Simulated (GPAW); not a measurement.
```cif
data_snses
_symmetry_space_group_name_H-M 'P 1'
_symmetry_Int_Tables_number 1
_cell_length_a 3.7808
_cell_length_b 3.7808
_cell_length_c 19.0696
_cell_angle_alpha 90.000
_cell_angle_beta 90.000
_cell_angle_gamma 120.000
_cell_volume 236.07
loop_
_atom_site_label
_atom_site_type_symbol
_atom_site_fract_x
_atom_site_fract_y
_atom_site_fract_z
_atom_site_occupancy
Se1 Se 0.66667 0.33333 0.41952 1
Sn2 Sn 0.00000 0.00000 0.50408 1
S3 S 0.33333 0.66667 0.58048 1
_calc_subject '1T-SnSSe monolayer in an electric field'
_calc_method 'GPAW, PAW setups; slab in vacuum (and 2 further levels or steps)'
_calc_program 'GPAW 26.7.0'
_calc_settings_of_one_run 'mode pw, cutoff 400 eV, PBE, k mesh (9, 9), fermi-dirac smearing, smearing width 0.05 eV, nbands 200, dipole on, probe 5.8 Å, vac 8 Å'
_calc_cost '9 runs, 17 min in all on 1 thread of Arm Neoverse V2, shared host (the runs of this entry)'
_calc_notes 'The levels nearest the Fermi level on the mesh lie 1.04 eV apart, so the slab is gapped there: the smearing puts the Fermi level inside the gap, and from either face the ionisation energy is the work function plus 0.52 eV. Both are Kohn-Sham levels on the mesh, and semilocal gaps are too small, so the affinity tends to come out too large and the ionisation energy too small. The relaxation of atoms and cell ran in a fully periodic cell without the dipole layer, so the atoms of this polar layer felt a small spurious field. The layer’s cell and atoms come from the relaxation; spin-orbit coupling and temperature are left out.'
_calc_work_function_upper_and_lower_face_fermi_level_placed_in_the_gap_by_the_smearing '5.892 and 5.559 eV'
_calc_ionisation_energy_from_the_upper_face_highest_filled_level_on_the_mesh '6.42 eV'
_calc_electron_affinity_from_the_upper_face_lowest_empty_kohn_sham_level_on_the_mesh '5.38 eV'
_calc_dipole_along_the_normal '-0.0229 e Å'
_calc_induced_dipole_per_field '0.344 e Å per V/Å'
_calc_out_of_plane_polarisability_per_area_alpha_eps_0_a '5.02 Å'
```

[Logs are printed without paths, hosts, clocks, repeated set-up lines and the standing remarks that a program may print on its own settings, such as how far it seeks lower states.]

[Hosts, paths, dates, database ids (printed as entryN), source tags and the programs' standing remarks are cut or masked in the printed files.]
